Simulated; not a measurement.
# From contact to tunnelling in a linear Pb chain, part 2 of 4

Aim: how does the conductance of a linear Pb chain fall as one bond is opened?

DFT PBE, plane waves, PAW; relaxation of a chain's period (the session's first sound run).

So far. Step 2 (The relaxed wire): The cell's length comes to 2.919 Å with no moment.

## (3) The perfect wire

This step: DFT PBE, plane waves, PAW; channels and complex bands of a perfect chain.

At the relaxed period the Bloch states of the perfect chain are found at each energy: those that move forward count the open channels, and those that decay describe how a disturbance dies away inside the wire itself. An energy step of 0.035 eV is under the 0.039 eV that the program asks for its thermal average at 300 K.

File input.yaml:

```yaml
crystal:
  lattice:
    - [7.5, 0.0, 0.0]
    - [0.0, 7.5, 0.0]
    - [0.0, 0.0, 2.9190662316]
  atoms:
    - { symbol: Pb, position: [0.5, 0.5, 0.0] }
kpoints:
  mp_grid: { grid: [1, 1, 28] }
scf:
  occupations: { method: fermi_dirac, width: 0.05 }
hamiltonian:
  xc: pbe
output:
  transmission:
    e_range: [-2, 2]
    de: 0.035
    kmesh: [1, 1]
    reduced_basis: true
    leads: [[0, 0]]
```

Started as:

```bash
> dft run input.yaml --threads 4 --pin off --max-ram 8192MiB --backend cpu --events-out ev --progress --plain --runs-dir out
```

Numbers of over 12 decimals in the logs are rounded to 6 here.

The program printed:

```text
[...]
Crystal: 1 atoms, lattice volume = 164.197 Å³
Basis set: ecut = 420 eV, 3225 PW (Γ)
Bands: 11, of which v1, the nominal top of the filled ones, is band 7 counted from 1 (6 counted from 0)
Symmetry: 16 space group operations
[...]
k-points: 15 of 28
[...]
SCF iter   1: F=—  HF=-11905.086194 eV  |F-HF|=—  |Δ(HF+E_count)|=         —  Δρ=1.69e-3  dr2=7.63e-3  ethr=1.77e-3  ⟨swp⟩=6.4  Hψ=1144  notcnv=0
[...]
SCF iter   6: F=-11905.085725 eV  HF=-11905.085725 eV  |F-HF|=1.45e-8  |Δ(HF+E_count)|=   4.73e-7  Δρ=3.84e-6  dr2=2.42e-8  ethr=7.14e-10  ⟨swp⟩=2.4  Hψ=723  notcnv=0
SCF 1 converged in 6 iterations: F = -11905.085725 eV  dr2 = 2.42e-8
[...]
transmission: 4 of 24 steps passed
transmission: 8 of 24 steps passed
[...]
transmission: 24 of 24 steps passed
SCF converged after 6 iterations
Free energy (F): -11905.085725 eV
[...]
Internal energy: -11905.072488 eV  (E = F + TS)
E sigma→0 (E₀):  -11905.079106 eV
Entropy (-TS):   -0.013237 eV (-13.237 meV/atom)
Fermi energy:    -1.289576 eV
[...]
--- Band table (eV; the first three rows and the last of 15) ---
  k-point 0: bands = [... 3 lower, -18.0051, -18.0051, -10.8085, -1.9874, -1.9874, 1.3856, 2.8894, 4.4379]
  k-point 1: bands = [... 3 lower, -18.0108, -18.0108, -10.7867, -1.9601, -1.9601, 1.4074, 2.9113, 4.4589]
  k-point 2: bands = [... 3 lower, -18.0274, -18.0274, -10.7213, -1.8786, -1.8786, 1.4727, 2.9768, 4.5219]
  k-point 14: bands = [... 3 lower, -18.1785, -17.7693, -6.9870, -3.6870, 1.4930, 1.4930, 5.2214, 5.2214]
--- Transmission ---
  basis      : 497 plane waves across, 4 finite elements along
  points     : 1, standing for a mesh of 1 x 1
  filling    : by the input's occupations and mesh, since the crystals that have channels conduct as metals do. If one of these is a semiconductor, that mesh has misplaced its level
  energies   : 115 from -2.000000 to 1.990000 eV about the Fermi level, 0.035000 eV apart; the leads are filled to 0.000000 eV, and channels, transmission and decay are at -0.005000 eV
  crystal 0  : Pb1, at the sites [0, 0], period 2.9191 Å: whole cells are its period
    offset         : up to 0.0000 Å between an atom of the period and one for which it stands
    filled         : 20.2 meV over the level at which it is neutral
    channels       : 3.000000e0 a spin
    conductance    : 4.1323e14 S/m² at 300 K; may be off by some 0.0 % by where its bands' edges are placed, 0.0 % from the distance to neutral
```

The job ended after 5.4 s (4 threads of Intel Xeon Platinum 8375C at 2.90GHz (Ice Lake), shared host; peak memory 0.49 GiB; 19 s of CPU time).

This step gave:

| Property | Result |
| --- | --- |
| energy at zero smearing | -11905.0791 eV |
| channels at the energy nearest the Fermi level, one spin | 3 |
| conductance of the lead as this run defines it | 3.000 G₀ |
| band gap | 0 eV |

Table of open channels of the lead, one spin by energy, zero at the Fermi level:

```csv
energy (eV),"open channels of the lead, one spin"
-2.000,1
-1.790,1
-1.615,1
-1.405,1
-1.195,1
-0.985,1
-0.810,1
-0.600,3
-0.390,3
-0.215,3
-0.005,3
0.205,3
0.415,3
0.590,3
0.800,3
1.010,3
1.185,3
1.395,3
1.605,3
1.815,3
```

The slowest values at each energy, most degenerate partners merged, listed up to 1.5 1/Å. Table of Im kz of the slowest decaying states by energy, zero at the Fermi level:

```csv
energy (eV),decay 1 (Å⁻¹),decay 2 (Å⁻¹),decay 3 (Å⁻¹),decay 4 (Å⁻¹)
-2.000,0.515,1.13,1.29,1.37
-1.790,0.474,1.10,1.27,1.35
-1.615,0.436,1.08,1.25,1.34
-1.405,0.385,1.05,1.23,1.32
-1.195,0.324,1.03,1.21,1.30
-0.985,0.248,0.998,1.18,1.29
-0.810,0.155,0.973,1.16,1.27
-0.600,0.943,1.14,1.25,1.34
-0.390,0.913,1.11,1.23,1.31
-0.215,0.886,1.09,1.22,1.29
-0.005,0.853,1.06,1.20,1.27
0.205,0.819,1.04,1.18,1.25
0.415,0.783,1.01,1.16,1.22
0.590,0.752,0.986,1.14,1.20
0.800,0.713,0.956,1.12,1.18
1.010,0.672,0.926,1.10,1.15
1.185,0.636,0.900,1.08,1.13
1.395,0.589,0.868,1.06,1.11
1.605,0.539,0.835,1.04,1.08
1.815,0.483,0.800,1.01,1.05
```

By hand: the program gives 4.1323 × 10^14 S/m² over the cell's cross-section of 56.25 Å² = 5.625 × 10^-19 m², so one cell conducts 2.324 × 10^-4 S. Divided by G0 = 2e²/h = 7.748 × 10^-5 S this is 3.00 G0, a resistance of 4.30 kΩ.

At the computed energy nearest the Fermi level there are 3 channels a spin, and the thermal average gives 3.00 G₀.

## (4) Transmission between the leads, stretch of the bond -0.2 Å

This step: DFT PBE, plane waves, PAW; transmission of a junction in a chain.

System of this step: linear Pb chain. The cell holds 12 atoms: 12 Pb. Cell: a = 7.500 Å, b = 7.500 Å, c = 34.829 Å, α = 90.0°, β = 90.0°, γ = 90.0°. Vacuum lies along a and b. The structure's axis is c.

The cell is now read as a scatterer between two semi-infinite leads, named by two sites one period apart. The scattering states in its self-consistent potential are matched to the leads' states at each energy. One point across is taken, as for a wire in vacuum.

File input.yaml:

```yaml
crystal:
  lattice:
    - [7.5, 0.0, 0.0]
    - [0.0, 7.5, 0.0]
    - [0.0, 0.0, 34.8287947793]
  atoms:
    - { symbol: Pb, position: [0.5, 0.5, 0.0] }
    - { symbol: Pb, position: [0.5, 0.5, 0.083811865] }
    - { symbol: Pb, position: [0.5, 0.5, 0.167623729] }
    - { symbol: Pb, position: [0.5, 0.5, 0.251435594] }
    - { symbol: Pb, position: [0.5, 0.5, 0.335247458] }
    - { symbol: Pb, position: [0.5, 0.5, 0.419059323] }
    - { symbol: Pb, position: [0.5, 0.5, 0.497128813] }
    - { symbol: Pb, position: [0.5, 0.5, 0.580940677] }
    - { symbol: Pb, position: [0.5, 0.5, 0.664752542] }
    - { symbol: Pb, position: [0.5, 0.5, 0.748564406] }
    - { symbol: Pb, position: [0.5, 0.5, 0.832376271] }
    - { symbol: Pb, position: [0.5, 0.5, 0.916188135] }
kpoints:
  mp_grid: { grid: [1, 1, 4] }
scf:
  occupations: { method: fermi_dirac, width: 0.05 }
hamiltonian:
  xc: pbe
output:
  transmission:
    e_range: [-2, 2]
    de: 0.035
    kmesh: [1, 1]
    reduced_basis: true
    leads: [[11, 0]]
  dos: { projected: true, e_range: [-4, 3] }
  write_potential: true
  write_density: true
  volumetric_format: npy
```

The program printed:

```text
[...]
Crystal: 12 atoms, lattice volume = 1959.120 Å³
Basis set: ecut = 420 eV, 38389 PW (Γ)
Bands: 101, of which v1, the nominal top of the filled ones, is band 84 counted from 1 (83 counted from 0)
Symmetry: 16 space group operations
[...]
k-points: 3 of 4
[...]
SCF iter   1: F=—  HF=-142861.019852 eV  |F-HF|=—  |Δ(HF+E_count)|=         —  Δρ=1.26e-3  dr2=6.75e-2  ethr=1.77e-3  ⟨swp⟩=6.3  Hψ=1114  notcnv=0  defer=1
[...]
SCF iter   8: F=-142861.025617 eV  HF=-142861.025617 eV  |F-HF|=9.08e-9  |Δ(HF+E_count)|=  9.31e-10  Δρ=7.81e-7  dr2=2.09e-8  ethr=5.95e-11  ⟨swp⟩=11.3  Hψ=870  notcnv=0
SCF 1 converged in 8 iterations: F = -142861.025617 eV  dr2 = 2.09e-8
[...]
transmission: 44 of 264 steps passed
transmission: 88 of 264 steps passed
[...]
transmission: 264 of 264 steps passed
WARN: The output density's exchange-correlation potential varies sharply where the density is thin. Do not read a vacuum level from v_tot or v_xc, or from such a field of the output density. On a cell that repeats whose density bears no net charge and no dipole along the vacuum's axis use v_es (v_loc + v_h of the components); under efield.dipole_correction with no amplitude use v_es + v_field, which holds any externa [...]
SCF converged after 8 iterations
Free energy (F): -142861.025617 eV
[...]
Internal energy: -142860.914420 eV  (E = F + TS)
E sigma→0 (E₀):  -142860.970019 eV
Entropy (-TS):   -0.111196 eV (-9.266 meV/atom)
Fermi energy:    -1.273175 eV
[...]
--- Band table (eV) ---
  k-point 0: bands = [... 80 lower, -1.8099, -1.4010, -1.4010, -1.3756, -1.3756, -0.7233, -0.7233, -0.6713, ... 13 higher]
  k-point 1: bands = [... 80 lower, -1.7424, -1.5230, -1.5230, -1.2377, -1.2377, -1.0217, -0.8915, -0.8915, ... 13 higher]
  k-point 2: bands = [... 80 lower, -1.6267, -1.6267, -1.6063, -1.5465, -1.0895, -1.0895, -1.0535, -1.0535, ... 13 higher]
--- Transmission ---
  basis      : 497 plane waves across, 44 finite elements along
  points     : 1, standing for a mesh of 1 x 1
[...]
crystal 0  : Pb1, at the sites [11, 0], period 2.9191 Å, over 35.03 Å; its Hamiltonian steps by up to 3.0 meV
[...]
filled         : 5.0 meV over the level at which it is neutral
    channels       : 3.000000e0 a spin
[...]
junction   : crystal 0 to crystal 0, -1.46 to 30.45 Å
    transmission   : 2.953539e0 a spin
    error estimate : 1.064886e-3 a spin from the reduction of the transverse basis, at the most 3.790090e-3 at -0.565000 eV
    conductance    : 4.0675e14 S/m² at 300 K (4.0674e14 on every other energy)
    error estimate : 0.0 % from the energy spacing and 0.0 % from band edges of the leads and from resonances (wavevectors taken as independent; lower de), 0.0 % from the reduction of the transverse basis, 0.0 % from the steps of its leads' Hamiltonians or their offsets (lay more layers), 0.0 % from the distance to neutral
    resistance     : 3.8632e-5 Ω µm² beyond half of each lead's own
```

Wall time 25 s (4 threads); peak memory 3.2 GiB; 93 s of CPU time.

Numbers from this step:

```yaml
energy_at_zero_smearing: -142860.9700 eV
transmission_at_the_energy_nearest_the_fermi_level_one_spin: 2.954
step_of_the_lead_s_hamiltonian: 3 meV
conductance_of_the_junction: 2.953 G₀
```

The transmission, one spin by energy, zero at the Fermi level:

energy (eV), transmission, one spin and a bar from the least value:
```
   -2.000       0.99 
   -1.790       0.99 
   -1.615       0.99 
   -1.405       0.99 
   -1.195       0.99 
   -0.985       0.99 
   -0.810       0.99 
   -0.600       2.65 #########################
   -0.390       2.89 #############################
   -0.215       2.95 ##############################
   -0.075       2.95 ##############################
   -0.005       2.95 ##############################
    0.205       2.94 ##############################
    0.415       2.92 ##############################
    0.590       2.91 #############################
    0.800       2.90 #############################
    1.010       2.89 #############################
    1.185       2.88 #############################
    1.395       2.87 #############################
    1.605       2.86 #############################
    1.815       2.86 #############################
```

Table of open channels of the lead, one spin by energy, zero at the Fermi level:

```csv
energy (eV),"open channels of the lead, one spin"
-2.000,1
-1.895,1
-1.790,1
-1.685,1
-1.615,1
-1.510,1
-1.405,1
-1.300,1
-1.195,1
-1.090,1
-0.985,1
-0.915,1
-0.810,1
-0.705,1
-0.600,3
-0.495,3
-0.390,3
-0.285,3
-0.215,3
-0.110,3
-0.005,3
0.100,3
0.205,3
0.310,3
0.415,3
0.485,3
0.590,3
0.695,3
0.800,3
0.905,3
1.010,3
1.115,3
1.185,3
1.290,3
1.395,3
1.500,3
1.605,3
1.710,3
1.815,3
1.885,3
```

Projected DOS an atom over height of the atomic layer and energy from the Fermi level. Layers: Pb Pb Pb Pb Pb Pb Pb Pb Pb Pb Pb Pb (hydrogen named only where alone); broadened by a Gaussian of 0.15 eV, since few k-points sample the long cell.

Values in states/eV, 22 rows by 12 columns, each cell a mean:
```
0.77 0.97 0.64 0.91 0.90 0.66 0.66 0.90 0.91 0.64 0.97 0.77
0.77 1.10 0.65 0.94 0.95 0.70 0.70 0.95 0.94 0.65 1.10 0.77
0.99 0.88 1.09 0.80 1.13 0.78 0.78 1.13 0.80 1.09 0.88 0.99
0.95 0.79 1.06 0.76 1.04 0.75 0.75 1.04 0.76 1.06 0.79 0.95
1.15 1.04 1.23 0.97 1.28 0.92 0.92 1.28 0.97 1.23 1.04 1.15
1.10 1.26 1.01 1.18 1.25 0.93 0.93 1.25 1.18 1.01 1.26 1.10
1.45 1.38 1.31 1.60 1.40 1.13 1.13 1.40 1.60 1.31 1.38 1.45
1.95 1.94 2.10 2.02 1.64 1.62 1.62 1.64 2.02 2.10 1.94 1.95
2.14 2.20 2.12 1.95 2.03 2.45 2.45 2.03 1.95 2.12 2.20 2.14
0.77 0.80 0.82 0.87 1.03 1.27 1.27 1.03 0.87 0.82 0.80 0.77
0.16 0.21 0.25 0.25 0.22 0.20 0.20 0.22 0.25 0.25 0.21 0.16
0.21 0.18 0.15 0.15 0.17 0.18 0.18 0.17 0.15 0.15 0.18 0.21
0.28 0.24 0.19 0.17 0.20 0.21 0.21 0.20 0.17 0.19 0.24 0.28
0.31 0.29 0.25 0.22 0.21 0.19 0.19 0.21 0.22 0.25 0.29 0.31
0.30 0.31 0.32 0.35 0.38 0.36 0.36 0.38 0.35 0.32 0.31 0.30
0.25 0.26 0.29 0.31 0.35 0.32 0.32 0.35 0.31 0.29 0.26 0.25
0.05 0.05 0.05 0.05 0.06 0.05 0.05 0.06 0.05 0.05 0.05 0.05
0.00 0.00 0.00 0.00 0.00 0.00 0.00 0.00 0.00 0.00 0.00 0.00
0.00 0.00 0.00 0.00 0.00 0.00 0.00 0.00 0.00 0.00 0.00 0.00
0.00 0.00 0.00 0.00 0.00 0.00 0.00 0.00 0.00 0.00 0.00 0.00
0.00 0.00 0.00 0.00 0.00 0.00 0.00 0.00 0.00 0.00 0.00 0.00
0.00 0.00 0.00 0.00 0.00 0.00 0.00 0.00 0.00 0.00 0.00 0.00
```
Columns: height of the atomic layer (Å) from 8.7e-9 to 31.9; rows upwards: energy from the Fermi level (eV) from -3.98 to 1.47.

By hand: the program gives 4.0675 × 10^14 S/m² over the cell's cross-section of 56.25 Å² = 5.625 × 10^-19 m², so one cell conducts 2.288 × 10^-4 S. Divided by G0 = 2e²/h = 7.748 × 10^-5 S this is 2.95 G0, a resistance of 4.37 kΩ.

The conductance is 2.95 G₀, with 3 channels a spin open in the lead. The lead's Hamiltonian steps by 3.0 meV, which the program lets pass, though it counts in the error estimate.

## (5) Transmission between the leads, stretch of the bond 0.3 Å

The bond is now opened by 0.3 Å, the other bonds kept.

The cell differs from the one that the last finished run ended in (c 34.829 → 35.329 Å).

input.yaml, the sections that differ from step 4:

```yaml
crystal:
  lattice:
    - [7.5, 0.0, 0.0]
    - [0.0, 7.5, 0.0]
    - [0.0, 0.0, 35.3287947793]
  atoms:
    - { symbol: Pb, position: [0.5, 0.5, 0.0] }
    - { symbol: Pb, position: [0.5, 0.5, 0.082625695] }
    - { symbol: Pb, position: [0.5, 0.5, 0.165251391] }
    - { symbol: Pb, position: [0.5, 0.5, 0.247877086] }
    - { symbol: Pb, position: [0.5, 0.5, 0.330502781] }
    - { symbol: Pb, position: [0.5, 0.5, 0.413128476] }
    - { symbol: Pb, position: [0.5, 0.5, 0.504245828] }
    - { symbol: Pb, position: [0.5, 0.5, 0.586871524] }
    - { symbol: Pb, position: [0.5, 0.5, 0.669497219] }
    - { symbol: Pb, position: [0.5, 0.5, 0.752122914] }
    - { symbol: Pb, position: [0.5, 0.5, 0.834748609] }
    - { symbol: Pb, position: [0.5, 0.5, 0.917374305] }
# kpoints, scf, hamiltonian, output: as in step 4
```

The program printed:

```text
[...]
Crystal: 12 atoms, lattice volume = 1987.245 Å³
Basis set: ecut = 420 eV, 38879 PW (Γ)
Bands: 101, of which v1, the nominal top of the filled ones, is band 84 counted from 1 (83 counted from 0)
Symmetry: 16 space group operations
[...]
k-points: 3 of 4
[...]
SCF iter   1: F=—  HF=-142860.962439 eV  |F-HF|=—  |Δ(HF+E_count)|=         —  Δρ=1.45e-3  dr2=1.68e-1  ethr=1.77e-3  ⟨swp⟩=6.3  Hψ=1121  notcnv=0  defer=1
[...]
SCF iter   8: F=-142860.960105 eV  HF=-142860.960105 eV  |F-HF|=1.34e-9  |Δ(HF+E_count)|=   1.54e-8  Δρ=6.60e-7  dr2=1.86e-8  ethr=5.95e-11  ⟨swp⟩=11.0  Hψ=849  notcnv=0
SCF 1 converged in 8 iterations: F = -142860.960105 eV  dr2 = 1.86e-8
[...]
transmission: 44 of 264 steps passed
transmission: 88 of 264 steps passed
[...]
transmission: 264 of 264 steps passed
[...]
SCF converged after 8 iterations
Free energy (F): -142860.960105 eV
[...]
Internal energy: -142860.831569 eV  (E = F + TS)
E sigma→0 (E₀):  -142860.895837 eV
Entropy (-TS):   -0.128537 eV (-10.711 meV/atom)
Fermi energy:    -1.290681 eV
[...]
--- Band table (eV) ---
  k-point 0: bands = [... 80 lower, -1.7926, -1.4143, -1.4143, -1.3761, -1.3761, -0.7722, -0.7722, -0.6936, ... 13 higher]
  k-point 1: bands = [... 80 lower, -1.7344, -1.5237, -1.5237, -1.2514, -1.2514, -1.1704, -0.9199, -0.9199, ... 13 higher]
  k-point 2: bands = [... 80 lower, -1.6597, -1.6460, -1.6157, -1.6157, -1.1194, -1.1194, -1.0645, -1.0645, ... 13 higher]
--- Transmission ---
  basis      : 497 plane waves across, 44 finite elements along
  points     : 1, standing for a mesh of 1 x 1
[...]
filled         : 16.9 meV over the level at which it is neutral
    channels       : 3.000000e0 a spin
[...]
junction   : crystal 0 to crystal 0, -1.46 to 30.95 Å
    transmission   : 2.880621e0 a spin
[...]
conductance    : 3.9654e14 S/m² at 300 K (3.9652e14 on every other energy)
[...]
resistance     : 1.0191e-4 Ω µm² beyond half of each lead's own
```

Run time: 25 s. Hardware: 4 threads; peak memory 3.2 GiB; 92 s of CPU time.

This step gave:

```
energy at zero smearing                                      : -142860.8958 eV
transmission at the energy nearest the Fermi level, one spin : 2.881
step of the lead's Hamiltonian                               : 4.9 meV
conductance of the junction                                  : 2.879 G₀
```

Table of transmission, one spin by energy, zero at the Fermi level:

energy (eV), transmission, one spin and a bar from the least value:
```
   -2.000       0.94 
   -1.895       0.95 
   -1.790       0.95 
   -1.685       0.96 
   -1.615       0.96 
   -1.510       0.96 
   -1.405       0.96 
   -1.300       0.97 
   -1.195       0.97 
   -1.090       0.97 #
   -0.985       0.97 #
   -0.915       0.97 #
   -0.810       0.97 #
   -0.705       0.97 #
   -0.600       2.24 ####################
   -0.495       2.56 #########################
   -0.390       2.72 ############################
   -0.285       2.82 #############################
   -0.215       2.86 ##############################
   -0.110       2.88 ##############################
   -0.075       2.88 ##############################
   -0.005       2.88 ##############################
    0.100       2.87 ##############################
    0.205       2.84 #############################
    0.310       2.82 #############################
    0.415       2.80 #############################
    0.485       2.79 #############################
    0.590       2.77 ############################
    0.695       2.76 ############################
    0.800       2.75 ############################
    0.905       2.74 ############################
    1.010       2.72 ############################
    1.115       2.71 ###########################
    1.185       2.71 ###########################
    1.290       2.70 ###########################
    1.395       2.70 ###########################
    1.500       2.70 ###########################
    1.605       2.70 ###########################
    1.710       2.70 ###########################
    1.815       2.70 ###########################
    1.885       2.70 ###########################
```

Projected DOS an atom over height of the atomic layer and energy from the Fermi level. Layers: Pb Pb Pb Pb Pb Pb Pb Pb Pb Pb Pb Pb (hydrogen named only where alone); broadened by a Gaussian of 0.15 eV, since few k-points sample the long cell.

Ten even steps from '0' (0.00 states/eV) to '9' (2.38 states/eV), each cell a mean:
```
342344324333
253344335244
334244243333
434344343433
435355353444
454466445455
664677646655
778999987788
899866899899
333222233333
000011000011
000000000000
011111111000
011111111000
111111111111
111000011111
000000000000
000000000000
000000000000
000000000000
000000000000
000000000000
```
Columns: height of the atomic layer (Å) from 2.92 to 35.3 (not evenly spaced); rows upwards: energy from the Fermi level (eV) from -3.98 to 1.47.

The conductance is 2.88 G₀, with 3 channels a spin open in the lead. The conductance is 0.97 times that of the last run that gave one. The lead's Hamiltonian steps by 4.9 meV, which the program lets pass, though it counts in the error estimate.

(Continued in part 3 of 4.)

[Logs are printed without paths, hosts, clocks, repeated set-up lines and the standing remarks that a program may print on its own settings, such as how far it seeks lower states.]

[Hosts, paths, dates, database ids (printed as entryN), source tags and the programs' standing remarks are cut or masked in the printed files.]
